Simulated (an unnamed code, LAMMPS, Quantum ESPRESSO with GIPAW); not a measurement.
# A simulated 27Al 3Q-MAS spectrum of Al6Sr5O14

The model is an aluminate glass of 25 atoms, Al6Sr5O14, relaxed by DFT; shifts by GIPAW (PBE, against aqueous Al3+), field gradients by PAW. The triple-quantum MAS spectrum is simulated at 18.8 T (208.7 MHz, spin 5/2), sheared, with both axes in ppm so that δ_F1 = δ_iso − (10/17) δ_QIS and the centre of gravity δ_F2 = δ_iso + δ_QIS.

| ridge | atoms | δ_F1 (ppm) | δ_F2 (ppm) |
| --- | --- | --- | --- |
| 1 | 1 | 97.76 | 67.16 |
| 2 | 1 | 94.88 | 63.77 |
| 3 | 1 | 93.60 | 89.78 |
| 4 | 1 | 88.71 | 82.43 |
| 5 | 1 | 86.37 | 80.80 |
| 6 | 1 | 84.76 | 81.45 |

**Question.** Find δ_iso and P_Q for each ridge.

δ_iso = (17 δ_F1 + 10 δ_F2) / 27 and δ_QIS = (17/27)(δ_F2 − δ_F1) = −6000 (P_Q/ν0)² ppm, with P_Q = |C_Q| (1 + η²/3)^½.

| ridge | δ_iso (ppm) | P_Q (MHz) | surroundings in the model | mean bond (Å) | bridge angle (°) |
| --- | --- | --- | --- | --- | --- |
| 1 | 86.4 | 11.83 | Al[4] | 1.816 | 118 |
| 2 | 83.4 | 11.93 | Al[4] | 1.815 | 123 |
| 3 | 92.2 | 4.18 | Al[4] | 1.774 | 120 |
| 4 | 86.4 | 5.36 | Al[4] | 1.770 | 127 |
| 5 | 84.3 | 5.05 | Al[4] | 1.801 | 120 |
| 6 | 83.5 | 3.89 | Al[4] | 1.787 | 125 |

The last columns come from the model and can't be read from the spectrum alone. Sites with P_Q over about 8 MHz are hard to excite and would be weak in a measured spectrum. A cell this small, quenched at 50 K/ps, samples local units but gives no reliable shares of them. Strain and the lack of motion tend to raise the couplings of tetrahedral and modifier sites above measured ones. Non-bridging oxygen on aluminium is rare in real glasses unless modifiers are in large excess, and a fast quench makes more of it. In tests on four oxide crystals this set-up gave field gradients 4 to 9 % above those of a second PAW code at oxygen, and 6 % below at Al in corundum. The k mesh (2×2×2, shifted) is coarse and was not converged for this cell. The reference line of 27Al has a scatter of 4.0 ppm.

Measured cost of this study's runs, whether or not they are used above (PBE, Sr5Al6O14, 25 atoms, k-mesh 2×2×2), on shared hosts:

| program | run | cutoff | hardware | wall time |
| --- | --- | --- | --- | --- |
| unnamed code | SCF and fields at the nuclei | 420 eV | 4 threads of Arm Neoverse V1 | 10 s |

Each time is that of one step. Some steps read the files of earlier runs, which need not all be listed here.

[Hosts, paths, dates, database ids (printed as entryN), source tags and the programs' standing remarks are cut or masked in the printed files.]

[Where a shifted k mesh is named, it is that of the shielding runs; field gradients and relaxations by the unnamed code can have run on the unshifted mesh.]

[This study's Quantum ESPRESSO runs used a patched development version (8.0dev).]
